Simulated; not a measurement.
# How cost and error scale: (5,5) carbon nanotube bundle (80 atoms) repeated

How do plane waves and support functions scale when (5,5) carbon nanotube bundle (80 atoms) is repeated?

Program: an electronic-structure code. Level of theory: Kohn-Sham DFT, PBE+D3(BJ), PAW (set soft_2), plane waves. Results are calculated unless marked as measured.

## (1) The structure

The cell holds 80 atoms: 80 C. Its edges and angles: a = 10.081 Å, b = 10.081 Å, c = 9.840 Å, α = 90.0°, β = 90.0°, γ = 120.0°. It derives from C (graphene). Graphene sheet (a = 2.46 Å) rolled into a (5,5) tube of diameter 6.78 Å, 4 periods, hexagonal bundle with 3.3 Å between walls; not relaxed, displaced by a Gaussian of 0.02 Å.

## (2) Plane waves, typed cell on a dense mesh

The typed cell on a k-mesh is the yardstick: it samples like Γ on the cell repeated as often as the mesh has points along each axis. Its own convergence isn't tested.

input.yaml reads:

```yaml
crystal:
  lattice:
    - [10.08135, 0.0, 0.0]
    - [-5.04067, 8.7307, 0.0]
    - [0.0, 0.0, 9.84]
  atoms:
    - { symbol: C, position: [0.36789, 0.07802, 0.12667] }
    - { symbol: C, position: [0.38776, 0.15903, 0.99959] }
    - { symbol: C, position: [0.36617, 0.28726, 0.00204] }
    - { symbol: C, position: [0.33734, 0.33451, 0.12321] }
    - { symbol: C, position: [0.22941, 0.38713, 0.12669] }
    - { symbol: C, position: [0.15581, 0.38507, 0.25028] }
    - { symbol: C, position: [0.99679, 0.33403, 0.00067] }
    - { symbol: C, position: [0.91652, 0.28506, 0.12502] }
    - { symbol: C, position: [0.76961, 0.15606, 0.12591] }
    - { symbol: C, position: [0.71162, 0.081, 0.25058] }
    - { symbol: C, position: [0.6298, 0.91957, 0.00039] }
    - { symbol: C, position: [0.6134, 0.84404, 0.12794] }
    - { symbol: C, position: [0.63214, 0.71306, 0.1255] }
    - { symbol: C, position: [0.66218, 0.66205, 0.24958] }
    - { symbol: C, position: [0.77194, 0.61392, 0.2512] }
    - { symbol: C, position: [0.84129, 0.61406, 0.12809] }
    - { symbol: C, position: [0.00273, 0.6675, 0.12417] }
    - { symbol: C, position: [0.07747, 0.71056, 0.24786] }
    - { symbol: C, position: [0.22782, 0.84152, 0.2487] }
    - { symbol: C, position: [0.28773, 0.92354, 0.12229] }
    - { symbol: C, position: [0.37036, 0.08441, 0.37151] }
    - { symbol: C, position: [0.38467, 0.15531, 0.24811] }
    - { symbol: C, position: [0.37002, 0.28964, 0.25341] }
    - { symbol: C, position: [0.33651, 0.33603, 0.37557] }
    - { symbol: C, position: [0.2308, 0.38755, 0.37603] }
    - { symbol: C, position: [0.15712, 0.38553, 0.49838] }
    - { symbol: C, position: [0.9973, 0.33532, 0.24816] }
    - { symbol: C, position: [0.91973, 0.2894, 0.37833] }
    - { symbol: C, position: [0.76895, 0.15357, 0.37476] }
    - { symbol: C, position: [0.70921, 0.08006, 0.49948] }
    - { symbol: C, position: [0.62848, 0.92119, 0.25007] }
    - { symbol: C, position: [0.61712, 0.84162, 0.37483] }
    - { symbol: C, position: [0.63092, 0.7124, 0.37789] }
    - { symbol: C, position: [0.66056, 0.66171, 0.50163] }
    - { symbol: C, position: [0.77428, 0.61662, 0.49912] }
    - { symbol: C, position: [0.84118, 0.61489, 0.37174] }
    - { symbol: C, position: [0.99819, 0.66324, 0.37816] }
    - { symbol: C, position: [0.08282, 0.71058, 0.50383] }
    - { symbol: C, position: [0.22691, 0.84034, 0.50222] }
    - { symbol: C, position: [0.2885, 0.91465, 0.37313] }
    - { symbol: C, position: [0.36815, 0.07995, 0.62773] }
    - { symbol: C, position: [0.38874, 0.16121, 0.49824] }
    - { symbol: C, position: [0.36901, 0.2867, 0.49845] }
    - { symbol: C, position: [0.33942, 0.33962, 0.62156] }
    - { symbol: C, position: [0.22531, 0.38284, 0.6241] }
    - { symbol: C, position: [0.15675, 0.38598, 0.7488] }
    - { symbol: C, position: [0.00198, 0.33827, 0.50001] }
    - { symbol: C, position: [0.91902, 0.29083, 0.62474] }
    - { symbol: C, position: [0.76617, 0.15607, 0.62918] }
    - { symbol: C, position: [0.71063, 0.08078, 0.74818] }
    - { symbol: C, position: [0.63136, 0.91888, 0.49806] }
    - { symbol: C, position: [0.61524, 0.84225, 0.62305] }
    - { symbol: C, position: [0.63288, 0.71247, 0.62349] }
    - { symbol: C, position: [0.66513, 0.66344, 0.74642] }
    - { symbol: C, position: [0.77005, 0.61239, 0.74896] }
    - { symbol: C, position: [0.83858, 0.61439, 0.62503] }
    - { symbol: C, position: [0.00044, 0.6623, 0.6266] }
    - { symbol: C, position: [0.08155, 0.70739, 0.7453] }
    - { symbol: C, position: [0.22594, 0.83997, 0.7515] }
    - { symbol: C, position: [0.28728, 0.91995, 0.62285] }
    - { symbol: C, position: [0.37076, 0.08118, 0.87944] }
    - { symbol: C, position: [0.38514, 0.15475, 0.75224] }
    - { symbol: C, position: [0.36877, 0.29163, 0.74878] }
    - { symbol: C, position: [0.33523, 0.33488, 0.87405] }
    - { symbol: C, position: [0.22673, 0.38617, 0.87244] }
    - { symbol: C, position: [0.15871, 0.38843, 0.99947] }
    - { symbol: C, position: [0.0006, 0.33699, 0.75184] }
    - { symbol: C, position: [0.92124, 0.28809, 0.87265] }
    - { symbol: C, position: [0.76951, 0.15444, 0.87594] }
    - { symbol: C, position: [0.70984, 0.08036, 0.99951] }
    - { symbol: C, position: [0.63279, 0.9217, 0.74852] }
    - { symbol: C, position: [0.61366, 0.84133, 0.87761] }
    - { symbol: C, position: [0.62733, 0.71086, 0.87863] }
    - { symbol: C, position: [0.66378, 0.66358, 0.99782] }
    - { symbol: C, position: [0.77088, 0.61145, 0.002] }
    - { symbol: C, position: [0.84114, 0.61254, 0.87608] }
    - { symbol: C, position: [0.99832, 0.66406, 0.87622] }
    - { symbol: C, position: [0.07828, 0.71178, 0.9979] }
    - { symbol: C, position: [0.22454, 0.83944, 0.00046] }
    - { symbol: C, position: [0.28957, 0.92121, 0.87403] }
kpoints:
  mp_grid: { grid: [4, 4, 4] }
hamiltonian:
  xc: pbe
  dispersion: d3bj
scf:
  occupations: { method: fermi_dirac, width: 0.05 }
output:
  forces: true
  stress: true
  populations: intrinsic
  dos:
    method: { smearing: { sigma: 0.15 } }
    de: 0.1
    projected: { site_lists: { C: [C] } }
  eigenvalues: true
```

Launch:

```
> dft run input.yaml --threads 5 --pin off --max-ram 81920MiB --backend cuda --events-out ev --progress --plain --runs-dir out
```

Numbers of over 12 decimals in the logs are rounded to 6 here.

The program printed:

```text
Engine: dft, x86_64-unknown-linux-gnu
Pseudopotentials: kind: paw
Pseudopotential: C, paw, valence charge 4, recommended cutoff 420 eV (normal), C.paw
[... 5 lines on functional and potentials left out ...]
device memory: the entry about to start is reckoned to put 19.0 GiB on a device that reports 78.6 GiB free
GPU FFT provider: cuFFT
GPU libraries: cuBLAS 13.8.2, cuFFT 12.4.0, cuSOLVER 12.3.4
Crystal: 80 atoms, lattice volume = 866.090 Å³
Basis set: ecut = 420 eV, 16977 PW (Γ), exchange–correlation on 144×144×144 points (8 copies of the dense FFT grid, shifted against one another)
Bands: 240, of which v1, the nominal top of the filled ones, is band 160 counted from 1 (159 counted from 0)
Symmetry: 1 space group operations
Space group: P1 (ITA 1), of the structure as read, at distance tolerance 9.5e-5 Å
k-points: 36 of 64 (time reversal used)
[... 3 lines on functional and potentials left out ...]
Initial density: superposition of atomic densities (neutral atoms: chi_scale 0, normalization atom), corrected by the library's trained network
Initial wavefunctions: pseudopotential atomic-orbital guess
GPU buffer pool allocated for 373248 grid points (all kernels)
GPU transforms: local potential and band sums: pruned to the plane-wave sphere, on 72×72×72
Functional: x = pbe(κ = 0.804, μ = 0.219515), c = pbe(β = 0.066725)
SCF iter   1: F=—  HF=-20068.801880 eV  |F-HF|=—  |Δ(HF+E_count)|=         —  Δρ=4.49e-3  dr2=1.49e-1  ethr=1.77e-3  ⟨swp⟩=7.9  Hψ=42369  notcnv=0  defer=1952
preconditioner: auto → LDOS  [metal: Δε(μ)=0.038 eV  Ē_g=15.089 eV  σ=0.050 eV  W_gap=0.19  n_scr=198 (ndim 8)  ℏωp=22.6 eV  f_vac=0.205  D(μ)=3.71/eV (n_scr^D=8)  β→1.0]
SCF iter   2: F=—  HF=-20068.904065 eV  |F-HF|=—  |Δ(HF+E_count)|=   1.02e-1  Δρ=2.34e-3  dr2=1.38e-1  ethr=4.67e-5  ⟨swp⟩=2.6  Hψ=18379  notcnv=0  defer=2432
SCF iter   3: F=—  HF=-20068.867481 eV  |F-HF|=—  |Δ(HF+E_count)|=   3.66e-2  Δρ=6.95e-4  dr2=1.09e-2  ethr=4.31e-5  ⟨swp⟩=2.0  Hψ=10976  notcnv=0  defer=2432
SCF iter   4: F=—  HF=-20068.864332 eV  |F-HF|=—  |Δ(HF+E_count)|=   3.15e-3  Δρ=1.76e-4  dr2=4.07e-4  ethr=3.41e-6  ⟨swp⟩=2.0  Hψ=10663  notcnv=0  defer=2432
SCF iter   5: F=—  HF=-20068.866127 eV  |F-HF|=—  |Δ(HF+E_count)|=   1.79e-3  Δρ=3.51e-5  dr2=8.81e-6  ethr=1.27e-7  ⟨swp⟩=2.0  Hψ=11079  notcnv=0  defer=2432
SCF iter   6: F=—  HF=-20068.866584 eV  |F-HF|=—  |Δ(HF+E_count)|=   4.58e-4  Δρ=8.99e-6  dr2=6.69e-7  ethr=2.75e-9  ⟨swp⟩=2.0  Hψ=12282  notcnv=0  defer=2432
SCF iter   7: F=—  HF=-20068.866585 eV  |F-HF|=—  |Δ(HF+E_count)|=   5.84e-7  Δρ=2.79e-6  dr2=1.04e-7  ethr=3.13e-11  ⟨swp⟩=23.2  Hψ=67125  notcnv=0
SCF iter   8: F=-20068.866585 eV  HF=-20068.866585 eV  |F-HF|=1.28e-9  |Δ(HF+E_count)|=   5.57e-9  Δρ=6.56e-7  dr2=3.02e-9  ethr=3.13e-11  ⟨swp⟩=4.1  Hψ=23966  notcnv=0
SCF 1 converged in 8 iterations: F = -20068.866585 eV  dr2 = 3.02e-9
  greatest PAW one-centre occupation: 0.687 electrons in one spin orbital (limit 2), on the C atom at site 49 (counted from 0), in its partial waves of l = 0
SCF converged after 8 iterations
Free energy (F): -20068.866585 eV
Harris-Foulkes:  -20068.866585 eV  (|F-HF|=1.28e-9)
Internal energy: -20068.835197 eV  (E = F + TS)
E sigma→0 (E₀):  -20068.850891 eV
Entropy (-TS):   -0.031388 eV (-0.392 meV/atom)
Fermi energy:    5.115855 eV
--- Per-component energies (eV) ---
  E_band       = -1357.523153
  E_kinetic    = 7318.049101
  E_local      = -18926.553489  (includes V_loc(G=0)·N_el)
  E_nonlocal   = 2196.414282
  E_hartree    = 6684.446875
  E_xc         = -3848.735834
  E_vxc        = -4765.510068  (∫ρ·V_xc dr)
  E_paw        = -7951.286797  (= ΣΔE_a)
  E_vpaw       = -548.818931  (= ΣTr[D̂ρ^β])
  E_aug_tail   = 0.000673  (compensation charges beyond the density's cutoff)
  E_ewald      = -5531.207094
  E_disp       = -9.962913  (pairwise vdW)
  E_smearing   = -0.031388  (= −TS)
  E_closure    = 0.000000  (closes the sum)
  Σ components = -20068.866585   (vs F -20068.866585, Δ=0.00e0)
--- Forces (eV/Å), atoms counted from 1 ---
  atom   1  C      0.03618426     2.51227359    -2.08269111
  atom   2  C      0.10124775     0.03007112     1.85700959
  atom   3  C      1.28980147    -0.34421159    -2.14997456
  atom   4  C     -1.34867389     1.06634883     2.74473560
  atom   5  C     -0.20398525     0.08663611    -1.16238549
  atom   6  C      0.78398917     0.44433290     0.02912326
  atom   7  C      1.16413234     0.73906520    -0.59300628
  atom   8  C     -0.20484956     0.51987019    -0.30794303
  atom   9  C     -0.25619441     0.34128401    -0.51105365
  atom  10  C     -0.67633319    -0.24085126    -0.37033552
  atom  11  C     -0.33609405    -0.49721689     0.70460102
  atom  12  C      0.01034302    -0.65436895    -1.45390876
  atom  13  C     -0.26634839    -0.24500408    -0.03515830
  atom  14  C     -0.45714300     0.28700216     0.76431756
[...]
atom  79  C      1.07750882     1.93241773    -1.28890434
  atom  80  C     -0.17045413    -2.10631046     1.27556496
  max |Σ_I F_I| component: 9.49e-6 eV/Å
--- Stress (GPa, compression-positive) ---
        5.640954      -0.227316       0.211228
       -0.227316       6.831340       0.608176
        0.211228       0.608176       5.239941
  P = ⅓ Tr σ = 5.9041 GPa (59.041 kbar)
--- Band table (eV; the first three rows and the last of 36) ---
  k-point 0: bands = ["-14.9498", "-14.6202", "-14.6104", "-13.9367", [... 224 levels ...], "13.3028", "13.3501", "13.3860", "13.7449", "13.7670", "13.8424", "13.9109", "13.9553", "13.9916", "14.0960", "14.1353", "14.1718"]
[...]
--- intrinsic populations: 80 sites ---
  site symbol       q [e]
     0      C      4.0021
     1      C      3.9952
     2      C      4.0023
[...]
79      C      4.0010
  spilling = -0.000000 (of n_electrons = 320.000000)
```

Elapsed: 8.4 s, on 1 × NVIDIA H100 80GB HBM3 with 5 threads of AMD EPYC 7R13 (Zen 3), shared host; peak memory 1.5 GiB; 27 s of CPU time.

The column dr2 measures how far the density is from self-consistency, as an energy; F and HF (Harris–Foulkes) agree once it is small.

That memory is the host's; the program planned up to 19 GiB on the GPU.

Numbers from this run:

```
free energy                             : -20068.8666 eV
free energy per atom                    : -250.8608 eV/atom
SCF cycles                              : 8
pressure                                : 5.904 GPa
r.m.s. force component                  : 1.173 eV/Å
longest force                           : 4.586 eV/Å
Fermi energy                            : 5.116 eV
levels partly filled by over 2 per cent : 29
```

The r.m.s. force component of 1.2 eV/Å sets the scale for the differences below.

## (3) Plane waves, 80 atoms

The typed cell is solved at Γ alone, the coarsest sampling of the series.

input.yaml, the sections that differ from step 2:

```yaml
kpoints:
  mp_grid: { grid: [1, 1, 1] }
output:
  forces: true
# crystal, hamiltonian, scf: as in step 2
```

The program printed:

```text
[...]
GPU FFT provider: cuFFT
GPU libraries: cuBLAS 13.8.2, cuFFT 12.4.0, cuSOLVER 12.3.4
Crystal: 80 atoms, lattice volume = 866.090 Å³
Basis set: ecut = 420 eV, 16977 PW (Γ), exchange–correlation on 144×144×144 points (8 copies of the dense FFT grid, shifted against one another)
Bands: 240, of which v1, the nominal top of the filled ones, is band 160 counted from 1 (159 counted from 0)
Symmetry: 1 space group operations
[...]
k-points: 1
[...]
GPU buffer pool allocated for 373248 grid points (all kernels)
[...]
SCF iter   1: F=—  HF=-20069.161062 eV  |F-HF|=—  |Δ(HF+E_count)|=         —  Δρ=5.29e-3  dr2=2.16e-1  ethr=1.77e-3  ⟨swp⟩=10.0  Hψ=1418  notcnv=0  defer=47
[...]
SCF iter   3: F=—  HF=-20069.204327 eV  |F-HF|=—  |Δ(HF+E_count)|=   1.84e-2  Δρ=8.21e-4  dr2=9.57e-3  ethr=1.49e-5  ⟨swp⟩=2.0  Hψ=289  notcnv=0  defer=5
automatic band count: iteration 3 solves 186 bands in place of 240: the levels show a gap, and the empty bands left out lie too high to hold charge; the band table lists the bands solved (type scf.n_extra_bands for more)
SCF iter   4: F=—  HF=-20069.204678 eV  |F-HF|=—  |Δ(HF+E_count)|=   3.50e-4  Δρ=2.35e-4  dr2=6.14e-4  ethr=2.99e-6  ⟨swp⟩=2.0  Hψ=291  notcnv=0  defer=5
[...]
SCF iter   9: F=-20069.207254 eV  HF=-20069.207254 eV  |F-HF|=3.90e-9  |Δ(HF+E_count)|=   4.15e-8  Δρ=1.20e-6  dr2=1.84e-8  ethr=3.13e-11  ⟨swp⟩=4.0  Hψ=663  notcnv=0
SCF 1 converged in 9 iterations: F = -20069.207254 eV  dr2 = 1.84e-8
[...]
SCF converged after 9 iterations
Free energy (F): -20069.207254 eV
[...]
Internal energy: -20069.207244 eV  (E = F + TS)
E sigma→0 (E₀):  -20069.207249 eV
Entropy (-TS):   -0.000010 eV (-0.000 meV/atom)
Fermi energy:    5.084661 eV
[...]
Σ components = -20069.207254   (vs F -20069.207254, Δ=0.00e0)
--- Forces (eV/Å), atoms counted from 1 ---
  atom   1  C      0.05683481     3.05575116    -2.14230106
  atom   2  C      0.32210193    -0.43798530     1.89760218
  atom   3  C      0.95338070    -0.02135414    -2.18304340
  atom   4  C     -0.89596177     0.82396061     2.76311507
[...]
atom  80  C     -0.14491784    -2.63244459     1.31819586
  max |Σ_I F_I| component: 4.07e-5 eV/Å
```

Run time: 1.6 s. Hardware: 1 × NVIDIA H100 80GB HBM3 with 5 threads; peak memory 0.95 GiB.

That memory is the host's; the program planned up to 3 GiB on the GPU.

The energy lies 4.26 meV/atom below the dense-mesh reference.

## (4) Support functions, 80 atoms

The typed cell is solved at Γ alone, now in support functions.

This step: Kohn-Sham DFT, PBE+D3(BJ), PAW (set soft_2), localised support functions (medium).

input.yaml, as its differences from that of step 3:

```diff
@@ -14,2 +14,4 @@
   occupations: { method: fermi_dirac, width: 0.05 }
+  eigensolver: { kind: { support_functions: { accuracy: medium } } }
+  max_iter: 150
 output:
```

The job ended after 2.4 s (1 × NVIDIA H100 80GB HBM3 with 5 threads; peak memory 0.96 GiB).

That memory is the host's; the program planned up to 2.5 GiB on the GPU.

The program notes that the band table was not solved further than the SCF left it and it switched symmetry off.

It converged in 12 SCF cycles; the log is left out.

The energy lies 7.85 meV/atom below the dense-mesh reference, and 3.6 meV/atom below plane waves of the same size, an offset between the two bases that leaves the sampling error alike.

## (5) Plane waves, 640 atoms

The cell is repeated and solved at Γ in plane waves, whose cost grows towards the cube of the size.

This step: Kohn-Sham DFT, PBE+D3(BJ), PAW (set soft_2), plane waves.

input.yaml, the sections that differ from step 4:

```yaml
crystal:
  lattice:
    - [10.08135, 0.0, 0.0]
    - [-5.04067, 8.7307, 0.0]
    - [0.0, 0.0, 9.84]
  atoms:
    [... the 80 atom lines of step 2 ...]
  supercell: [2, 2, 2]
scf:
  occupations: { method: fermi_dirac, width: 0.05 }
# kpoints, hamiltonian, output: as in step 4
```

Run time: 7 s. Hardware: 1 × NVIDIA H100 80GB HBM3 with 5 threads; peak memory 1.9 GiB.

That memory is the host's; the program planned up to 31.3 GiB on the GPU.

The program repeats the typed cell 2×2×2 times, 640 atoms in all; totals in the log are those of the whole repeated cell, and force differences are taken after averaging over the copies of each atom.

It converged in 9 SCF cycles; the log is left out.

The energy lies 3.03 meV/atom below the dense-mesh reference.

## (6) Support functions, 640 atoms

The repeated cell is solved at Γ in support functions.

This step: Kohn-Sham DFT, PBE+D3(BJ), PAW (set soft_2), localised support functions (medium).

input.yaml, as its differences from that of step 5:

```diff
@@ -15,2 +15,5 @@
   occupations: { method: fermi_dirac, width: 0.05 }
+  eigensolver: { kind: { support_functions: { accuracy: medium } } }
+  mixing: { beta: 0.4 }
+  max_iter: 150
 output:
```

The program printed:

```text
Warning: scf.eigensolver.kind.support_functions: disabling space-group detection — the functions' gradient is summed over unrotated k-points, so no spatial operation reduces the k-mesh or symmetrises the density; time reversal is kept, so that k and −k are solved as one point where they differ and the mesh holds both, and exact exchange and, on two spinor components, a DFT+U term hold to it where the run has them: [...]
settings of this run that can trade accuracy for cost: scf.eigensolver.kind.support_functions [...]
[...]
GPU FFT provider: cuFFT
GPU libraries: cuBLAS 13.8.2, cuFFT 12.4.0, cuSOLVER 12.3.4
Crystal: 640 atoms, lattice volume = 6928.717 Å³
Basis set: ecut = 420 eV, 135251 PW (Γ), exchange–correlation on 270×270×270 points (8 copies of the dense FFT grid, shifted against one another)
Bands: 1536, of which v1, the nominal top of the filled ones, is band 1280 counted from 1 (1279 counted from 0)
Symmetry: 1 space group operations
k-points: 1
[...]
GPU buffer pool allocated for 2460375 grid points (all kernels)
Eigensolver: Support functions (medium, 90×90×90 points, laid for a spacing of at most 0.228497 Å, radius 3.453915 Å, 88 sites without an atom, 1 species' potentials softened for the grid, 1 wholly corrected for its errors in the mean over positions, 1 with the egg-box correction, energy correction by stochastic trace)
[...]
SCF iter   1: F=—  HF=-160691.663475 eV  |F-HF|=—  |Δ(HF+E_count)|=         —  Δρ=9.72e-2  dr2=6.49e2  ethr=1.00e-1
[...]
SCF iter  13: F=—  HF=-160555.240779 eV  |F-HF|=—  |Δ(HF+E_count)|=   4.89e-3  Δρ=1.00e-5  dr2=7.98e-6  ethr=1.19e-9  κ⁻¹=4.2e-7(r=7)
SCF iter  14: F=-160555.244799 eV  HF=-160555.244799 eV  |F-HF|=1.78e-7  |Δ(HF+E_count)|=   4.02e-3  Δρ=4.56e-6  dr2=2.13e-6  ethr=3.12e-10
SCF 1 converged in 14 iterations: F = -160555.301080 eV  dr2 = 2.13e-6
[...]
SCF converged after 14 iterations
Stability not checked: this state was not tested for a lower state beside it, because the mixer in use, unlike msr1, does not test its closes by its own steps (another_mixer; see scf.mixing.algorithm and scf.lower_state_search)
Free energy (F): -160555.301080 eV
[...]
Internal energy: -160555.300965 eV  (E = F + TS)
E sigma→0 (E₀):  -160555.301022 eV
Entropy (-TS):   -0.000114 eV (-0.000 meV/atom)
Fermi energy:    5.116059 eV
[...]
Σ components = -160555.301080   (vs F -160555.301080, Δ=0.00e0)
--- Forces (eV/Å), atoms counted from 1 ---
  atom   1  C      0.03110525     2.51066198    -2.12790565
  atom   2  C      0.08575709     0.03309148     1.90597825
  atom   3  C      1.29527348    -0.35924027    -2.20943431
  atom   4  C     -1.35526732     1.06415009     2.80944024
  atom   5  C     -0.19611892     0.08460917    -1.21269146
  atom   6  C      0.77203600     0.43926390     0.07534204
  [... forces on the other 634 atoms ...]
  max |Σ_I F_I| component: 7.72e-3 eV/Å
--- Band table (eV) ---
[... left out ...]
  guard bands above this table: 222 of the run's 1536 bands (output.publish_guard_bands: true publishes all)
```

Run time: 8.8 s. Hardware: 1 × NVIDIA H100 80GB HBM3 with 5 threads; peak memory 2.1 GiB; 15 s of CPU time.

That memory is the host's; the program planned up to 11.6 GiB on the GPU.

The program repeats the typed cell 2×2×2 times, 640 atoms in all; totals in the log are those of the whole repeated cell, and force differences are taken after averaging over the copies of each atom.

Notices of the run: band edge not converged.

The energy lies 6.83 meV/atom below the dense-mesh reference, and 3.8 meV/atom below plane waves of the same size, an offset between the two bases that leaves the sampling error alike.

(Part 1 of 2 ends here.)

[Logs are printed without paths, hosts, clocks, repeated set-up lines and the standing remarks that a program may print on its own settings, such as how far it seeks lower states.]

[Hosts, paths, dates, database ids (printed as entryN), source tags and the programs' standing remarks are cut or masked in the printed files.]
